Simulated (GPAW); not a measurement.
# zinc-blende (ZnTe)₁₋ₓ(CdTe)ₓ at x = 0.75: the Te K absorption edge

What does the Te K edge look like in zinc-blende (ZnTe)₁₋ₓ(CdTe)ₓ at x = 0.75?

Main program and level: GPAW 26.7.0; X-ray absorption from dipole matrix elements to empty bands, plane-wave PAW PBE.

This is a report of a sequence of runs, with most program output left out.

## 1. The starting structure

The cell holds 16 atoms: 6 Cd, 8 Te and 2 Zn. Its edges and angles: a = 9.032 Å, b = 9.032 Å, c = 9.032 Å, α = 60.0°, β = 60.0°, γ = 60.0°. 16-atom zinc-blende cell, 6 of 8 Zn sites taken by Cd at random, lattice constants typed for the ends and interpolated (Vegard).

## 2. Relaxation

The cell was built by hand, so its atoms are relaxed first: near-edge features follow bond lengths closely.

Input file relax.py:

```python
import numpy as np
from ase import Atoms
from ase.parallel import parprint, paropen
from gpaw import GPAW, PW, FermiDirac, Mixer, MixerDif, setup_paths
from ase.optimize import BFGS

atoms = Atoms('CdTeZnTeCdTeCdTeCdTeCdTeZnTeCdTe',
    cell=[[0, 6.38675, 6.38675],
     [6.38675, 0, 6.38675],
     [6.38675, 6.38675, 0]],
    scaled_positions=[[0.004089, 0.000316, 0.99836],
     [0.12396, 0.12576, 0.125869],
     [0.998767, 0.001638, 0.499443],
     [0.124147, 0.124041, 0.627238],
     [0.998208, 0.49843, 0.997077],
     [0.124776, 0.629789, 0.124848],
     [0.001116, 0.497525, 0.498558],
     [0.127122, 0.623773, 0.626584],
     [0.500458, 0.001106, 0.998491],
     [0.626618, 0.122061, 0.125317],
     [0.498287, 0.999948, 0.499905],
     [0.62389, 0.124551, 0.620752],
     [0.49898, 0.502176, 0.998382],
     [0.6277, 0.625124, 0.12424],
     [0.499749, 0.500628, 0.503799],
     [0.623219, 0.624459, 0.627443]],
    pbc=True)
atoms.calc = GPAW(legacy_gpaw=True, mode=PW(400, force_complex_dtype=True), xc='PBE', setups={},
    kpts={'size': (3, 3, 3), 'gamma': True}, occupations=FermiDirac(0.08),
    charge=0, mixer=Mixer(0.1, 5, 50), maxiter=150,
    convergence={'density': 0.0001, 'eigenstates': 1e-6}, txt='relax.txt')
steps = []
opt = BFGS(atoms, logfile='-')
opt.attach(lambda: steps.append([atoms.get_potential_energy(), float(np.linalg.norm(atoms.get_forces(), axis=1).max())]))
done = opt.run(fmax=0.05, steps=30)
out = dict(done=bool(done), steps=steps, frac=atoms.get_scaled_positions().tolist())
import json
with paropen('out.json', 'w') as f:
    json.dump(out, f)
```

Launch:

```sh
> OMP_NUM_THREADS=1 mpirun -n 4 gpaw python relax.py
```

It took 7.7 min on 4 MPI ranks of Arm Neoverse V1, shared host; peak memory 0.43 GiB.

In 6 steps the energy fell by 465 meV (energies extrapolated to zero smearing) and the largest force to 0.046 eV/Å. Atom 10 (Te; the text counts from 1, the script from 0) is among those that moved most, by 0.14 Å.

## 3. Ground state of the crystal

The ground state comes first: it tells whether the system has a gap, which decides how the excited electron is treated.

Input file scf.py:

```python
import numpy as np
from ase import Atoms
from ase.parallel import parprint, paropen
from gpaw import GPAW, PW, FermiDirac, Mixer, MixerDif, setup_paths
from gpaw.test import gen
setup_paths.insert(0, '.')
gen('Te', name='nch1s', xcname='PBE', corehole=(1, 0, 0), write_xml=True)
from gpaw.mpi import world
world.barrier()

atoms = Atoms('CdTeZnTeCdTeCdTeCdTeCdTeZnTeCdTe',
    cell=[[0, 6.38675, 6.38675],
     [6.38675, 0, 6.38675],
     [6.38675, 6.38675, 0]],
    scaled_positions=[[0.0011929, 0.0009101, 0.0002617],
     [0.120817, 0.1198683, 0.1414092],
     [0.9987387, 0.0000254, 0.500541],
     [0.1188904, 0.119551, 0.619723],
     [0.9998069, 0.5002471, 0.999141],
     [0.1403783, 0.6198085, 0.1189623],
     [0.0007431, 0.4996441, 0.4991897],
     [0.1199844, 0.640972, 0.6185334],
     [0.5010119, 0.0006637, 0.9978341],
     [0.6208066, 0.1406994, 0.1186624],
     [0.4987768, 0.9993459, 0.4986204],
     [0.6400426, 0.1199008, 0.6182432],
     [0.4994163, 0.5000444, 0.0012861],
     [0.6189836, 0.6201884, 0.1208479],
     [0.5007592, 0.500025, 0.5010715],
     [0.6206789, 0.6194568, 0.6418269]],
    pbc=True)
atoms.calc = calc = GPAW(legacy_gpaw=True, mode=PW(400, force_complex_dtype=True), xc='PBE', setups={1: 'nch1s'},
    kpts={'size': (2, 2, 2), 'gamma': True}, occupations=FermiDirac(0.05),
    charge=0, mixer=Mixer(0.1, 5, 50), maxiter=150,
    convergence={'density': 0.0001, 'eigenstates': 1e-6}, txt='scf.txt')
energy = atoms.get_potential_energy() + calc.get_reference_energy()
ef = calc.get_fermi_level()
out = dict(energy=energy, fermi=ef, forces=atoms.get_forces().tolist())
parprint(f'all-electron energy {energy:.4f} eV, Fermi level {ef:.4f} eV')
ev = np.array([[calc.get_eigenvalues(k, s) for k in range(len(calc.get_ibz_k_points()))] for s in range(calc.get_number_of_spins())])
out['homo'], out['lumo'], out['counts'] = ev[ev < ef].max(), ev[ev > ef].min(), sorted(set((ev < ef).sum((0, 2)).tolist()))
out['filled'] = (ev[:, 0] < ef).sum(1).tolist()
import json
with paropen('out.json', 'w') as f:
    json.dump(out, f)
```

Launch:

```sh
> OMP_NUM_THREADS=1 mpirun -n 4 gpaw python scf.py
```

Run time: 64 s. Hardware: 4 MPI ranks; peak memory 0.4 GiB; 4.3 min of CPU time.

The mesh shows a gap of 0.84 eV. The excited electron is kept all the same, so that all members of the series, with or without a gap, are treated alike.

## 4. Cell without a hole, the energy reference

The photon energy needs a difference of total energies, so the cell and mesh of the coming hole run are first run without a hole.

scf.py, as its differences from that of step 3:

```diff
@@ -32,3 +32,3 @@
 atoms.calc = calc = GPAW(legacy_gpaw=True, mode=PW(400, force_complex_dtype=True), xc='PBE', setups={1: 'nch1s'},
-    kpts={'size': (2, 2, 2), 'gamma': True}, occupations=FermiDirac(0.05),
+    kpts={'size': (3, 3, 3), 'gamma': True}, occupations=FermiDirac(0.02),
     charge=0, mixer=Mixer(0.1, 5, 50), maxiter=150,
```

Run time: 2.1 min. Hardware: 4 MPI ranks; peak memory 0.42 GiB.

Reference energy: -2489126.893 eV with the cores included.

## 5. Spectrum with XCH, Te atom 2

The holes are 9.0 Å apart. In GPAW the data set carries the hole's charge, so charge=0 means a charged cell and charge=-1 a neutral one. The excited electron is kept in the cell, where it fills the lowest empty states and screens the hole. After the field has converged, empty bands are computed with the density fixed and the dipole matrix elements are summed.

The absorber has 1 Zn at 2.65 Å and 3 Cd at 2.80 Å (distorted tetrahedral).

Input file xas.py:

```python
import numpy as np
from ase import Atoms
from ase.parallel import parprint, paropen
from gpaw import GPAW, PW, FermiDirac, Mixer, MixerDif, setup_paths
from gpaw.test import gen
setup_paths.insert(0, '.')
gen('Te', name='fch1s', xcname='PBE', corehole=(1, 0, 1), write_xml=True)
from gpaw.mpi import world
world.barrier()

atoms = Atoms('CdTeZnTeCdTeCdTeCdTeCdTeZnTeCdTe',
    cell=[[0, 6.38675, 6.38675],
     [6.38675, 0, 6.38675],
     [6.38675, 6.38675, 0]],
    scaled_positions=[[0.0011929, 0.0009101, 0.0002617],
     [0.120817, 0.1198683, 0.1414092],
     [0.9987387, 0.0000254, 0.500541],
     [0.1188904, 0.119551, 0.619723],
     [0.9998069, 0.5002471, 0.999141],
     [0.1403783, 0.6198085, 0.1189623],
     [0.0007431, 0.4996441, 0.4991897],
     [0.1199844, 0.640972, 0.6185334],
     [0.5010119, 0.0006637, 0.9978341],
     [0.6208066, 0.1406994, 0.1186624],
     [0.4987768, 0.9993459, 0.4986204],
     [0.6400426, 0.1199008, 0.6182432],
     [0.4994163, 0.5000444, 0.0012861],
     [0.6189836, 0.6201884, 0.1208479],
     [0.5007592, 0.500025, 0.5010715],
     [0.6206789, 0.6194568, 0.6418269]],
    pbc=True)
atoms.calc = calc = GPAW(legacy_gpaw=True, mode=PW(400, force_complex_dtype=True), xc='PBE', setups={1: 'fch1s'},
    kpts={'size': (3, 3, 3), 'gamma': True}, occupations=FermiDirac(0.04),
    charge=-1, mixer=Mixer(0.1, 5, 50), maxiter=150,
    convergence={'density': 0.0001, 'eigenstates': 1e-6}, txt='scf.txt')
energy = atoms.get_potential_energy() + calc.get_reference_energy()
ef = calc.get_fermi_level()
out = dict(energy=energy, fermi=ef, forces=atoms.get_forces().tolist())
parprint(f'all-electron energy {energy:.4f} eV, Fermi level {ef:.4f} eV')
ev = np.array([[calc.get_eigenvalues(k, s) for k in range(len(calc.get_ibz_k_points()))] for s in range(calc.get_number_of_spins())])
out['homo'], out['lumo'], out['counts'] = ev[ev < ef].max(), ev[ev > ef].min(), sorted(set((ev < ef).sum((0, 2)).tolist()))
out['filled'] = (ev[:, 0] < ef).sum(1).tolist()

from ase.units import Ha
from gpaw.xas import dipole_matrix_elements
nb = int(calc.get_number_of_electrons() / 2) + 265
top, nb = nb, nb + 8 + nb // 12
nscf = calc.fixed_density(kpts={'size': (3, 3, 3), 'gamma': True}, nbands=nb,
    convergence={'bands': top, 'eigenstates': 5e-3}, maxiter=60, txt='nscf.txt')
cell = atoms.cell.array
ops = [cell.T @ U.T @ np.linalg.inv(cell.T) for U in nscf.wfs.kd.symmetry.op_scc]
filled = [72]  # bands filled in the ground state, by spin
E = np.arange(-6, 30, 0.1)
fwhm = np.interp(E, [4, 25], [9.89, 9.89])
Y, X, zero, highest = 0, 0, 1e9, 1e9
for spin in range(nscf.get_number_of_spins()):
    wfs = nscf.wfs
    mine = wfs.bd.get_slice()  # this rank's bands
    A = dipole_matrix_elements(wfs.setups[1])
    eps = np.zeros((wfs.kd.nibzkpts, nb))
    d = np.zeros((3, A.shape[1], wfs.kd.nibzkpts, nb), complex)
    for kpt in wfs.kpt_u:
        if kpt.s == spin and 1 in kpt.P_ani:
            eps[kpt.k, mine] = kpt.eps_n * Ha
            d[:, :, kpt.k, mine] = (kpt.weight * wfs.nspins / 2) ** 0.5 * np.inner(A, kpt.P_ani[1])
    world.sum(eps)
    world.sum(d)
    T = np.einsum('amkn,bmkn->abkn', d, d.conj()).real
    T = sum(np.einsum('ai,ijkn,bj->abkn', R, T, R) for R in ops) / len(ops)
    empty = np.ones_like(eps, bool) & (np.arange(nb) >= filled[spin])
    zero, highest = min(zero, eps[empty].min()), min(highest, eps[:, top - 1].min())
    lines = [(eps, T, empty)] if spin == 0 else lines + [(eps, T, empty)]
for eps, T, empty in lines:
    f = np.einsum('aakn->akn', T).reshape(3, -1)
    x = eps.ravel() - zero
    w = np.interp(x, E, fwhm) / 2.35482
    g = np.exp(-0.5 * ((E[:, None] - x) / w) ** 2) / (w * (2 * np.pi) ** 0.5)
    Y = Y + (f * empty.ravel()) @ g.T
    X = X + (f * ~empty.ravel()) @ g.T
out.update(E=E.round(2).tolist(), xas=Y.tolist(), xes=X.tolist(), zero=zero, valid=highest - zero, nk=len(eps), nb=nb)
for i in range(0, len(E), 10):
    parprint(f'{E[i]:7.2f}', *(f'{v:10.3e}' for v in Y[:, i]))
import json
with paropen('out.json', 'w') as f:
    json.dump(out, f)
```

Launch:

```sh
> OMP_NUM_THREADS=1 mpirun -n 4 gpaw python xas.py
```

Wall time 9.3 min (4 MPI ranks); peak memory 0.88 GiB.

The Te K spectrum, Te atom 2, excited-electron core hole (neutral cell) (energy from the bottom of the conduction band, which holds the excited electron; intensity scaled to a mean of 1 over the first 20 eV):

| E (eV) | intensity |
| --- | --- |
| -2.0 | 0.34 |
| -1.5 | 0.39 |
| -1.0 | 0.45 |
| -0.5 | 0.51 |
| 0.0 | 0.57 |
| 0.5 | 0.63 |
| 1.0 | 0.70 |
| 1.5 | 0.76 |
| 2.0 | 0.82 |
| 2.5 | 0.87 |
| 3.0 | 0.92 |
| 3.5 | 0.97 |
| 4.0 | 1.01 |
| 4.5 | 1.04 |
| 5.0 | 1.07 |
| 5.5 | 1.09 |
| 6.0 | 1.10 |
| 6.5 | 1.11 |
| 7.0 | 1.11 |
| 7.5 | 1.11 |
| 8.0 | 1.10 |
| 8.5 | 1.09 |
| 9.0 | 1.08 |
| 9.5 | 1.07 |
| 10.0 | 1.06 |
| 10.5 | 1.05 |
| 11.0 | 1.04 |
| 11.5 | 1.03 |
| 12.0 | 1.02 |
| 12.5 | 1.01 |
| 13.0 | 1.01 |
| 13.5 | 1.00 |
| 14.0 | 1.00 |
| 14.5 | 1.00 |
| 15.0 | 1.01 |
| 15.5 | 1.01 |
| 16.0 | 1.01 |
| 16.5 | 1.02 |
| 17.0 | 1.02 |
| 17.5 | 1.03 |
| 18.0 | 1.03 |
| 18.5 | 1.03 |
| 19.0 | 1.04 |
| 19.5 | 1.04 |
| 20.0 | 1.04 |
| 20.5 | 1.04 |
| 21.0 | 1.04 |
| 21.5 | 1.04 |
| 22.0 | 1.04 |
| 22.5 | 1.03 |
| 23.0 | 1.03 |
| 23.5 | 1.03 |
| 24.0 | 1.03 |
| 24.5 | 1.03 |
| 25.0 | 1.04 |
| 25.5 | 1.04 |
| 26.0 | 1.04 |
| 26.5 | 1.04 |
| 27.0 | 1.04 |
| 27.5 | 1.03 |
| 28.0 | 1.03 |
| 28.5 | 1.02 |
| 29.0 | 1.01 |

Main maxima below 24 eV (height): 7.0 eV (1.11) and 20.2 eV (1.04). A K edge sees empty p states on the absorber.

The energy difference (zero at 31914 eV) isn't read as a photon energy: for so heavy an absorber the terms left out (the hole's spin, the functional's error) amount to tens of eV or more.

## 6. Cell without a hole, the energy reference

The absorbing element, whose data set is made anew, changes for the next run, so it gets a reference energy of its own.

scf.py, as its differences from that of step 4:

```diff
@@ -6,3 +6,3 @@
 setup_paths.insert(0, '.')
-gen('Te', name='nch1s', xcname='PBE', corehole=(1, 0, 0), write_xml=True)
+gen('Zn', name='nch1s', xcname='PBE', corehole=(1, 0, 0), write_xml=True)
 from gpaw.mpi import world
@@ -31,3 +31,3 @@
     pbc=True)
-atoms.calc = calc = GPAW(legacy_gpaw=True, mode=PW(400, force_complex_dtype=True), xc='PBE', setups={1: 'nch1s'},
+atoms.calc = calc = GPAW(legacy_gpaw=True, mode=PW(400, force_complex_dtype=True), xc='PBE', setups={2: 'nch1s'},
     kpts={'size': (3, 3, 3), 'gamma': True}, occupations=FermiDirac(0.02),
```

Launch:

```sh
> OMP_NUM_THREADS=1 mpirun -n 4 gpaw python scf.py
```

Elapsed: 2.2 min, on 4 MPI ranks; peak memory 0.43 GiB; 8.8 min of CPU time.

Reference energy: -2489126.893 eV with the cores included.

## 7. Spectrum with XCH, Zn atom 3

The holes are 9.0 Å apart. The excited electron is kept in the cell, where it fills the lowest empty states and screens the hole. After the field has converged, empty bands are computed with the density fixed and the dipole matrix elements are summed.

The absorber has 4 Te at 2.65 Å (tetrahedral).

xas.py, as its differences from that of step 5:

```diff
@@ -6,3 +6,3 @@
 setup_paths.insert(0, '.')
-gen('Te', name='fch1s', xcname='PBE', corehole=(1, 0, 1), write_xml=True)
+gen('Zn', name='fch1s', xcname='PBE', corehole=(1, 0, 1), write_xml=True)
 from gpaw.mpi import world
@@ -31,3 +31,3 @@
     pbc=True)
-atoms.calc = calc = GPAW(legacy_gpaw=True, mode=PW(400, force_complex_dtype=True), xc='PBE', setups={1: 'fch1s'},
+atoms.calc = calc = GPAW(legacy_gpaw=True, mode=PW(400, force_complex_dtype=True), xc='PBE', setups={2: 'fch1s'},
     kpts={'size': (3, 3, 3), 'gamma': True}, occupations=FermiDirac(0.04),
@@ -53,3 +53,3 @@
 E = np.arange(-6, 30, 0.1)
-fwhm = np.interp(E, [4, 25], [9.89, 9.89])
+fwhm = np.interp(E, [4, 25], [1.67, 3.5])
 Y, X, zero, highest = 0, 0, 1e9, 1e9
@@ -58,3 +58,3 @@
     mine = wfs.bd.get_slice()  # this rank's bands
-    A = dipole_matrix_elements(wfs.setups[1])
+    A = dipole_matrix_elements(wfs.setups[2])
     eps = np.zeros((wfs.kd.nibzkpts, nb))
@@ -62,5 +62,5 @@
     for kpt in wfs.kpt_u:
-        if kpt.s == spin and 1 in kpt.P_ani:
+        if kpt.s == spin and 2 in kpt.P_ani:
             eps[kpt.k, mine] = kpt.eps_n * Ha
-            d[:, :, kpt.k, mine] = (kpt.weight * wfs.nspins / 2) ** 0.5 * np.inner(A, kpt.P_ani[1])
+            d[:, :, kpt.k, mine] = (kpt.weight * wfs.nspins / 2) ** 0.5 * np.inner(A, kpt.P_ani[2])
     world.sum(eps)
```

Launch:

```sh
> OMP_NUM_THREADS=1 mpirun -n 4 gpaw python xas.py
```

Elapsed: 9.4 min, on 4 MPI ranks; peak memory 0.88 GiB.

The Zn K spectrum, Zn atom 3, excited-electron core hole (neutral cell) (energy from the bottom of the conduction band, which holds the excited electron; intensity scaled to a mean of 1 over the first 20 eV):

| E (eV) | intensity |
| --- | --- |
| -2.0 | 0.00 |
| -1.4 | 0.00 |
| -0.8 | 0.00 |
| -0.2 | 0.02 |
| 0.4 | 0.09 |
| 1.0 | 0.24 |
| 1.6 | 0.50 |
| 2.2 | 0.88 |
| 2.8 | 1.29 |
| 3.4 | 1.63 |
| 4.0 | 1.86 |
| 4.6 | 1.87 |
| 5.2 | 1.60 |
| 5.8 | 1.30 |
| 6.4 | 1.12 |
| 7.0 | 1.02 |
| 7.6 | 0.99 |
| 8.2 | 1.05 |
| 8.8 | 1.15 |
| 9.4 | 1.26 |
| 10.0 | 1.31 |
| 10.6 | 1.27 |
| 11.2 | 1.11 |
| 11.8 | 0.93 |
| 12.4 | 0.82 |
| 13.0 | 0.82 |
| 13.6 | 0.85 |
| 14.2 | 0.82 |
| 14.8 | 0.74 |
| 15.4 | 0.68 |
| 16.0 | 0.69 |
| 16.6 | 0.74 |
| 17.2 | 0.81 |
| 17.8 | 0.86 |
| 18.4 | 0.89 |
| 19.0 | 0.90 |
| 19.6 | 0.91 |
| 20.2 | 0.93 |
| 20.8 | 0.94 |
| 21.4 | 0.94 |
| 22.0 | 0.92 |
| 22.6 | 0.89 |
| 23.2 | 0.86 |
| 23.8 | 0.86 |
| 24.4 | 0.89 |
| 25.0 | 0.95 |
| 25.6 | 1.01 |
| 26.2 | 1.05 |
| 26.8 | 1.05 |
| 27.4 | 1.01 |
| 28.0 | 0.95 |
| 28.6 | 0.89 |
| 29.2 | 0.84 |

Main maxima below 29 eV (height): 4.4 eV (1.90), 10.0 eV (1.31), 13.6 eV (0.85), 21.2 eV (0.94) and 26.4 eV (1.05). 

The total-energy difference is 9692.20 eV. One term is added: -30.96 eV, since the hole is spin-paired here and a spin-polarised one costs that much less in the free atom (computed apart). The photon energy is then 9661.24 eV. The tabulated edge of the element is 9659 eV. The functional leaves an error of a few eV in such absolute values.

## 8. Results

```yaml
absorber_and_edge: Te K, atom 2 of the ground-state input (counted from 1)
surroundings: 1 Zn at 2.65 Å and 3 Cd at 2.80 Å (distorted tetrahedral)
highest_intensity_below_23_ev: 7.0 eV above the zero, height 1.11
```

The Te K edge of atom 2, with 1 Zn at 2.65 Å and 3 Cd at 2.80 Å (distorted tetrahedral), has its highest intensity of the first 23 eV at 7.0 eV above the zero, 1.1 times the mean level of the first 20 eV (Gaussian full width 9.89 eV). The script folds with a Gaussian, whereas the core hole's own line is a Lorentzian, so the onset is too steep and the first peak too high.

[Logs are printed without paths, hosts, clocks, repeated set-up lines and the standing remarks that a program may print on its own settings, such as how far it seeks lower states.]

[Hosts, paths, dates, database ids (printed as entryN), source tags and the programs' standing remarks are cut or masked in the printed files.]

[Lists of maxima count a maximum above −3 eV only where it reaches 4 % of the highest in the window and stands out from its surroundings by 2 % of it (1.5 % where it reaches 55 %); shoulders and weaker maxima are passed over, and of the rest the first, up to two pre-edge ones and the few strongest are named.]
